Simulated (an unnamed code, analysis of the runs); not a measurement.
# Scatterers in a linear Bi chain, part 2 of 3

Which defect blocks the current most, and in which spin?

unnamed code; DFT PBE, plane waves, PAW; relaxation of a chain's period (the session's first sound run).

So far, transmission at the energy nearest the Fermi level, one spin: step 4 (transmission, 12 atoms, defect one atom moved sideways, not …) 2.97.

### 5. Landauer integrals, 12 atoms

This step: Landauer integrals over the computed T(E), interpolated linearly between its energies (analysis of the runs above).

Conductance and thermopower are moments of T(E) over the thermal window; sliding the window along E stands for a gate that leaves T(E) rigid.

This step gave:

```
conductance at 300 K, interpolated from T(E) : 2.969 G₀
thermopower at 300 K                         : 0.04720 μV/K
Lorenz number over L0                        : 0.9988
```

T(E) held rigid; rough near sharp steps of T(E). Conductance at 300 K against shift of the leads' level:

shift of the leads' level (eV), conductance at 300 K (G₀) and a bar from the least value:
```
    -1.65       0.88 
    -1.55       1.05 ##
    -1.45       1.61 ###########
    -1.40       1.83 ##############
    -1.30       2.12 ##################
    -1.20       2.33 #####################
    -1.10       2.48 #######################
    -1.05       2.55 ########################
    -0.95       2.65 #########################
    -0.85       2.72 ##########################
    -0.75       2.79 ###########################
    -0.65       2.84 ############################
    -0.60       2.87 #############################
    -0.50       2.90 #############################
    -0.40       2.93 #############################
    -0.30       2.95 ##############################
    -0.20       2.96 ##############################
    -0.15       2.97 ##############################
    -0.05       2.97 ##############################
     0.05       2.97 ##############################
     0.15       2.96 ##############################
     0.20       2.95 ##############################
     0.30       2.94 ##############################
     0.40       2.92 #############################
     0.50       2.89 #############################
     0.60       2.86 ############################
     0.65       2.84 ############################
     0.75       2.80 ############################
     0.85       2.76 ###########################
     0.95       2.72 ##########################
     1.05       2.67 ##########################
     1.10       2.64 #########################
     1.20       2.58 ########################
     1.30       2.50 #######################
     1.40       2.41 ######################
     1.45       2.36 #####################
     1.55       2.24 ####################
     1.65       2.09 #################
```

T(E) held rigid; rough near sharp steps of T(E). Table of thermopower at 300 K by shift of the leads' level:

shift of the leads' level (eV), thermopower at 300 K (μV/K) and a bar from the least value:
```
    -1.65       -2.8 ######################
    -1.55      -29.1 
    -1.45      -22.7 #####
    -1.40      -15.1 ############
    -1.30       -8.2 ##################
    -1.20       -5.7 ####################
    -1.10       -4.0 #####################
    -1.05       -3.4 ######################
    -0.95       -2.4 #######################
    -0.85       -1.9 #######################
    -0.75       -1.5 #######################
    -0.65       -1.3 ########################
    -0.60       -1.1 ########################
    -0.50       -0.8 ########################
    -0.40       -0.6 ########################
    -0.30       -0.4 ########################
    -0.20       -0.2 ########################
    -0.15       -0.1 #########################
    -0.05        0.0 #########################
     0.05        0.1 #########################
     0.15        0.3 #########################
     0.20        0.3 #########################
     0.30        0.5 #########################
     0.40        0.6 #########################
     0.50        0.8 #########################
     0.60        0.9 #########################
     0.65        0.9 #########################
     0.75        1.0 ##########################
     0.85        1.1 ##########################
     0.95        1.2 ##########################
     1.05        1.5 ##########################
     1.10        1.6 ##########################
     1.20        2.0 ##########################
     1.30        2.5 ###########################
     1.40        3.0 ###########################
     1.45        3.4 ############################
     1.55        4.3 ############################
     1.65        6.3 ##############################
```

The two levels move by half the bias each and T(E) is held rigid. Table of current from the zero-bias T(E) by bias:

```csv
bias (V),current from the zero-bias T(E) (μA)
0.000,0
0.100,23.0
0.200,46.0
0.300,69.0
0.400,91.9
0.500,115
0.600,138
0.700,160
0.800,183
0.900,206
1.000,228
1.100,251
1.200,273
1.300,295
1.400,317
1.500,339
1.600,360
1.700,382
1.800,403
1.900,424
2.000,444
```

By hand, Mott's formula: S = −(π²k²T/3e) d ln T/dE, and π²k²T/3e = 7.33 μV/K × eV at 300 K. The computed T is 2.97 at -0.075 eV and 2.97 at +0.065 eV, so d ln T/dE ≈ -0.00544 per eV and S ≈ 0.0399 μV/K, against 0.0472 from the integrals.

The thermopower is 0.0472 μV/K. The Lorenz ratio is 1.00, where the Wiedemann-Franz law gives 1. Moving the level by up to 0.1 eV either way gives -0.077 to 0.19 μV/K.

### 6. Relaxation of the scattering region, 16 atoms, defect CCCC set into the chain

This step: DFT PBE, plane waves, PAW; relaxation of a junction in a chain, ends held (unnamed code).

System of this step: linear Bi chain, CCCC set into the chain. The cell holds 16 atoms: 12 Bi and 4 C. Cell: a = 7.500 Å, b = 7.500 Å, c = 39.574 Å, α = 90.0°, β = 90.0°, γ = 90.0°. Regions: held atoms, 7 atoms (7 Bi); free atoms, 9 atoms (5 Bi and 4 C). Vacuum lies along a and b. The structure's axis is c.

9 atoms at the defect are free to relax, while 7 stay where the perfect chain has them, so that the ends still repeat as a lead.

input.yaml

```yaml
crystal:
  lattice:
    - [7.5, 0.0, 0.0]
    - [0.0, 7.5, 0.0]
    - [0.0, 0.0, 39.5740875108]
  atoms:
    - { symbol: Bi, position: [0.5, 0.5, 0.0] }
    - { symbol: Bi, position: [0.5, 0.5, 0.072145036] }
    - { symbol: Bi, position: [0.5, 0.5, 0.144290072] }
    - { symbol: Bi, position: [0.5, 0.5, 0.216435107] }
    - { symbol: Bi, position: [0.5, 0.5, 0.288580143] }
    - { symbol: Bi, position: [0.5, 0.5, 0.360725179] }
    - { symbol: Bi, position: [0.5, 0.5, 0.432870215] }
    - { symbol: Bi, position: [0.5, 0.5, 0.639274821] }
    - { symbol: Bi, position: [0.5, 0.5, 0.711419857] }
    - { symbol: Bi, position: [0.5, 0.5, 0.783564893] }
    - { symbol: Bi, position: [0.5, 0.5, 0.855709928] }
    - { symbol: Bi, position: [0.5, 0.5, 0.927854964] }
    - { symbol: C, position: [0.5, 0.5, 0.486642775] }
    - { symbol: C, position: [0.5, 0.5, 0.518734481] }
    - { symbol: C, position: [0.5, 0.5, 0.550826188] }
    - { symbol: C, position: [0.5, 0.5, 0.582917894] }
kpoints:
  mp_grid: { grid: [1, 1, 2] }
scf:
  occupations: { method: fermi_dirac, width: 0.05 }
hamiltonian:
  xc: pbe
relax:
  constraints: [{ sites: [0, 1, 2, 3, 9, 10, 11] }]
  f_tol: 0.03
  max_steps: 40
```

On the command line:

```
$ dft run input.yaml --threads 4 --pin off --max-ram 8192MiB --backend cpu --events-out ev --progress --plain --runs-dir out
```

Elapsed: 29 s, on 4 threads of Arm Neoverse V1, shared host; peak memory 2.9 GiB.

The steps of the relaxation:

```csv
step,energy less that of the first step (eV),largest force component (eV/Å)
1,0.0000,4.3302
2,-0.2077,0.8178
3,-0.2155,0.1372
4,-0.2173,0.0164
5,-0.2173,0.0160
```

The run keeps the 8 symmetry operations that it works with, so distortions that break them were not tested.

The atoms that moved most (Å):

```csv
atom,dx,dy,dz,length
Bi9,0.000,0.000,0.082,0.082
C15,0.000,0.000,0.081,0.081
Bi6,0.000,0.000,-0.071,0.071
C16,0.000,0.000,0.067,0.067
Bi7,0.000,0.000,0.062,0.062
C13,0.000,0.000,0.049,0.049
Bi8,0.000,0.000,-0.048,0.048
C14,0.000,0.000,0.035,0.035
```

Numbers from this step:

| Property | Result |
| --- | --- |
| energy at zero smearing | -149741.7535 eV |

The largest force component on a free atom ends at 0.016 eV/Å, under the limit of 0.03. The first C ends nearest to C at 1.26 Å and Bi at 2.11 Å.

### 7. Transmission, 16 atoms, defect CCCC set into the chain

This step: DFT PBE, plane waves, PAW; transmission of a junction in a chain (unnamed code).

The transmission is computed for this geometry in the same way.

input.yaml

```yaml
crystal:
  lattice:
    - [7.5, 0.0, 0.0]
    - [0.0, 7.5, 0.0]
    - [0.0, 0.0, 39.5740875108]
  atoms:
    - { symbol: Bi, position: [0.5, 0.5, 0.0] }
    - { symbol: Bi, position: [0.5, 0.5, 0.072145036] }
    - { symbol: Bi, position: [0.5, 0.5, 0.144290072] }
    - { symbol: Bi, position: [0.5, 0.5, 0.216435107] }
    - { symbol: Bi, position: [0.5, 0.5, 0.2889288429] }
    - { symbol: Bi, position: [0.5, 0.5, 0.3589324064] }
    - { symbol: Bi, position: [0.5, 0.5, 0.4344437634] }
    - { symbol: Bi, position: [0.5, 0.5, 0.6380522032] }
    - { symbol: Bi, position: [0.5, 0.5, 0.7134808381] }
    - { symbol: Bi, position: [0.5, 0.5, 0.783564893] }
    - { symbol: Bi, position: [0.5, 0.5, 0.855709928] }
    - { symbol: Bi, position: [0.5, 0.5, 0.927854964] }
    - { symbol: C, position: [0.5, 0.5, 0.4878710703] }
    - { symbol: C, position: [0.5, 0.5, 0.5196078601] }
    - { symbol: C, position: [0.5, 0.5, 0.5528786221] }
    - { symbol: C, position: [0.5, 0.5, 0.5846150901] }
kpoints:
  mp_grid: { grid: [1, 1, 4] }
scf:
  occupations: { method: fermi_dirac, width: 0.05 }
hamiltonian:
  xc: pbe
output:
  transmission:
    e_range: [-2, 2]
    de: 0.035
    kmesh: [1, 1]
    reduced_basis: true
    leads: [[11, 0]]
  dos: { projected: true, e_range: [-4, 3] }
  write_potential: true
  write_density: true
  volumetric_format: npy
```

Elapsed: 60 s, on 4 threads; peak memory 3.1 GiB; 3.7 min of CPU time.

Numbers from this step:

| Property | Result |
| --- | --- |
| energy at zero smearing | -149741.7056 eV |
| transmission at the energy nearest the Fermi level, one spin | 1.991 |
| step of the lead's Hamiltonian | 39.6 meV |
| conductance of the junction | 1.989 G₀ |

Table of transmission, one spin by energy, zero at the Fermi level:

```csv
energy (eV),"transmission, one spin"
-2.000,0.00126
-1.790,0.00115
-1.615,0.00107
-1.405,0.202
-1.195,0.235
-0.985,0.379
-0.810,0.609
-0.600,1.01
-0.390,1.58
-0.215,1.92
-0.005,1.99
0.205,1.93
0.415,1.61
0.590,1.26
0.800,0.948
1.010,0.776
1.185,0.690
1.395,0.603
1.605,0.485
1.815,0.243
```

Table of open channels of the lead, one spin by energy, zero at the Fermi level:

```csv
energy (eV),"open channels of the lead, one spin"
-2.00,1
-1.90,1
-1.79,1
-1.69,1
-1.58,1
-1.48,3
-1.37,3
-1.23,3
-1.12,3
-1.02,3
-0.92,3
-0.81,3
-0.70,3
-0.60,3
-0.49,3
-0.39,3
-0.28,3
-0.18,3
-0.07,3
-0.01,3
0.07,3
0.17,3
0.28,3
0.38,3
0.48,3
0.59,3
0.69,3
0.80,3
0.91,3
1.01,3
1.11,3
1.22,3
1.36,3
1.47,3
1.57,3
1.68,3
1.78,3
1.89,3
1.99,1
```

Projected DOS an atom over height of the atomic layer and energy from the Fermi level. Layers: Bi Bi Bi Bi Bi Bi Bi C C C C Bi Bi Bi Bi Bi (hydrogen named only where alone); broadened by a Gaussian of 0.15 eV, since few k-points sample the long cell.

Values in states/eV, 22 rows by 16 columns, each cell a mean:
```
0.80 0.81 0.62 0.76 1.31 1.22 0.50 0.09 0.10 0.10 0.09 0.50 1.19 1.29 0.75 0.60
1.38 1.39 0.67 0.54 1.03 1.51 0.69 0.17 0.12 0.12 0.17 0.69 1.49 1.02 0.54 0.66
0.95 0.95 1.37 1.14 0.51 1.47 0.99 0.24 0.14 0.14 0.24 1.00 1.49 0.51 1.12 1.38
0.64 0.62 1.08 0.88 0.40 0.90 1.07 0.16 0.16 0.16 0.16 1.09 0.91 0.40 0.87 1.08
0.86 0.84 0.49 1.03 0.60 0.54 1.37 0.17 0.20 0.20 0.17 1.40 0.54 0.60 1.02 0.48
0.80 0.80 0.74 0.80 0.86 0.52 1.49 0.19 0.21 0.20 0.19 1.44 0.54 0.85 0.79 0.75
0.89 0.92 1.12 0.80 1.13 0.75 1.66 0.24 0.22 0.21 0.25 1.60 0.76 1.11 0.78 1.14
1.16 1.18 1.41 1.14 1.21 1.22 1.69 0.31 0.20 0.20 0.31 1.68 1.22 1.22 1.09 1.45
1.18 1.15 0.87 1.55 0.53 1.30 1.31 0.18 0.15 0.16 0.17 1.34 1.32 0.53 1.54 0.85
0.98 0.95 1.58 1.07 0.62 1.69 0.91 0.11 0.11 0.12 0.11 0.93 1.70 0.60 1.06 1.57
1.76 1.75 1.55 1.10 1.95 2.19 0.60 0.10 0.09 0.09 0.10 0.60 2.13 1.87 1.06 1.53
2.53 2.55 2.13 2.56 3.23 2.17 0.41 0.18 0.06 0.06 0.17 0.41 2.15 3.25 2.58 2.09
1.52 1.51 1.21 1.34 1.48 0.88 0.18 0.17 0.03 0.03 0.17 0.18 0.91 1.55 1.43 1.24
0.14 0.14 0.09 0.10 0.12 0.10 0.31 0.93 0.31 0.31 0.93 0.31 0.11 0.13 0.11 0.10
0.01 0.01 0.03 0.04 0.04 0.11 0.92 2.80 0.93 0.93 2.80 0.92 0.11 0.04 0.04 0.03
0.10 0.10 0.31 0.47 0.35 0.19 0.38 1.01 0.31 0.31 1.01 0.38 0.19 0.36 0.46 0.30
0.12 0.13 0.38 0.59 0.44 0.20 0.11 0.15 0.02 0.02 0.15 0.11 0.20 0.44 0.58 0.38
0.04 0.04 0.07 0.09 0.06 0.03 0.01 0.02 0.00 0.00 0.02 0.01 0.03 0.06 0.09 0.07
0.40 0.40 0.32 0.21 0.09 0.03 0.04 0.05 0.00 0.00 0.05 0.04 0.04 0.09 0.21 0.33
0.78 0.78 0.63 0.41 0.18 0.07 0.08 0.09 0.01 0.01 0.09 0.08 0.07 0.18 0.42 0.63
0.16 0.16 0.13 0.09 0.04 0.01 0.02 0.02 0.00 0.00 0.02 0.02 0.01 0.04 0.09 0.13
0.00 0.00 0.00 0.00 0.00 0.00 0.00 0.00 0.00 0.00 0.00 0.00 0.00 0.00 0.00 0.00
```
Columns: height of the atomic layer (Å) from 0 to 36.7 (not evenly spaced); rows upwards: energy from the Fermi level (eV) from -3.98 to 1.47.

The conductance is 1.99 G₀, with 3 channels a spin open in the lead. The lead's Hamiltonian steps by 39.6 meV, which the program calls too much for a lead.

### 8. Conductance and thermopower from T(E), 16 atoms

This step: Landauer integrals over the computed T(E), interpolated linearly between its energies (analysis of the runs above).

This step gave:

```yaml
conductance_at_300_k_interpolated_from_t_e: 1.989 G₀
thermopower_at_300_k: 0.04752 μV/K
lorenz_number_over_l0: 0.9949
```

T(E) held rigid; rough near sharp steps of T(E). Table of conductance at 300 K by shift of the leads' level:

```csv
shift of the leads' level (eV),conductance at 300 K (G₀)
-1.55,0.0182
-1.45,0.138
-1.40,0.189
-1.30,0.219
-1.20,0.237
-1.10,0.285
-1.05,0.322
-0.95,0.422
-0.85,0.553
-0.75,0.712
-0.70,0.804
-0.60,1.02
-0.50,1.27
-0.45,1.41
-0.35,1.67
-0.25,1.86
-0.15,1.96
-0.10,1.98
0.00,1.99
0.10,1.97
0.20,1.92
0.25,1.87
0.35,1.73
0.45,1.54
0.55,1.34
0.60,1.24
0.70,1.08
0.80,0.952
0.85,0.901
0.95,0.818
1.05,0.755
1.15,0.706
1.20,0.685
1.30,0.643
1.40,0.600
1.50,0.549
1.55,0.520
1.65,0.447
```

T(E) held rigid; rough near sharp steps of T(E). Thermopower at 300 K against shift of the leads' level:

```csv
shift of the leads' level (eV),thermopower at 300 K (μV/K)
-1.55,-237
-1.45,-66.1
-1.35,-10.1
-1.20,-9.78
-1.10,-16.7
-1.00,-19.9
-0.90,-19.8
-0.80,-18.6
-0.65,-17.3
-0.55,-16.4
-0.45,-14.2
-0.35,-10.1
-0.25,-5.55
-0.10,-1.10
0.00,0.0475
0.10,1.11
0.20,3.07
0.35,7.28
0.45,9.56
0.55,10.6
0.65,10.3
0.75,9.26
0.90,7.10
1.00,5.82
1.10,4.92
1.20,4.54
1.30,4.77
1.45,6.44
1.55,8.91
1.65,14.2
```

The two levels move by half the bias each and T(E) is held rigid. Current from the zero-bias T(E) against bias:

```csv
bias (V),current from the zero-bias T(E) (μA)
0.000,0
0.100,15.4
0.200,30.8
0.300,46.0
0.400,61.0
0.500,75.7
0.600,89.9
0.700,103
0.800,116
0.900,128
1.000,139
1.100,149
1.200,158
1.300,167
1.400,174
1.500,181
1.600,188
1.700,194
1.800,199
1.900,204
2.000,209
```

The thermopower is 0.0475 μV/K. The Lorenz ratio is 0.99, where the Wiedemann-Franz law gives 1. Moving the level by up to 0.1 eV either way gives -1.1 to 1.1 μV/K.

### 9. Relaxation of the scattering region, 12 atoms, defect one Bi replaced by Si

This step: DFT PBE, plane waves, PAW; relaxation of a junction in a chain, ends held (unnamed code).

System of this step: linear Bi chain, one Bi replaced by Si. The cell holds 12 atoms: 11 Bi and 1 Si. Its edges and angles: a = 7.500 Å, b = 7.500 Å, c = 33.595 Å, α = 90.0°, β = 90.0°, γ = 90.0°. Regions: held atoms, 7 atoms (7 Bi); free atoms, 5 atoms (4 Bi and 1 Si). Vacuum lies along a and b. The structure's axis is c.

5 atoms at the defect are free to relax, while 7 stay where the perfect chain has them, so that the ends still repeat as a lead.

input.yaml

```yaml
crystal:
  lattice:
    - [7.5, 0.0, 0.0]
    - [0.0, 7.5, 0.0]
    - [0.0, 0.0, 33.5948875108]
  atoms:
    - { symbol: Bi, position: [0.5, 0.5, 0.0] }
    - { symbol: Bi, position: [0.5, 0.5, 0.08498537] }
    - { symbol: Bi, position: [0.5, 0.5, 0.169970741] }
    - { symbol: Bi, position: [0.5, 0.5, 0.254956111] }
    - { symbol: Bi, position: [0.5, 0.5, 0.339941482] }
    - { symbol: Bi, position: [0.5, 0.5, 0.424926852] }
    - { symbol: Si, position: [0.5, 0.5, 0.5] }
    - { symbol: Bi, position: [0.5, 0.5, 0.575073148] }
    - { symbol: Bi, position: [0.5, 0.5, 0.660058518] }
    - { symbol: Bi, position: [0.5, 0.5, 0.745043889] }
    - { symbol: Bi, position: [0.5, 0.5, 0.830029259] }
    - { symbol: Bi, position: [0.5, 0.5, 0.91501463] }
kpoints:
  mp_grid: { grid: [1, 1, 2] }
scf:
  occupations: { method: fermi_dirac, width: 0.05 }
hamiltonian:
  xc: pbe
relax:
  constraints: [{ sites: [0, 1, 2, 3, 9, 10, 11] }]
  f_tol: 0.03
  max_steps: 40
```

It took 14 s on 4 threads; peak memory 2.3 GiB; 53 s of CPU time.

The steps of the relaxation:

```csv
step,energy less that of the first step (eV),largest force component (eV/Å)
1,0.0000,0.3343
2,-0.0124,0.0688
3,-0.0132,0.0216
```

The run keeps the 16 symmetry operations that it works with, so distortions that break them were not tested.

The atoms that moved most (Å):

```csv
atom,dx,dy,dz,length
Bi5,0.000,0.000,-0.035,0.035
Bi9,0.000,0.000,0.035,0.035
Bi8,0.000,0.000,-0.010,0.010
Bi6,0.000,0.000,0.010,0.010
```

This step gave:

* energy at zero smearing: -136983.0515 eV

The largest force component on a free atom ends at 0.022 eV/Å, under the limit of 0.03. Si ends nearest to Bi at 2.51 Å and Bi at 2.51 Å.

(Continued in part 3 of 3.)

[Logs are printed without paths, hosts, clocks, repeated set-up lines and the standing remarks that a program may print on its own settings, such as how far it seeks lower states.]

[Hosts, paths, dates, database ids (printed as entryN), source tags and the programs' standing remarks are cut or masked in the printed files.]
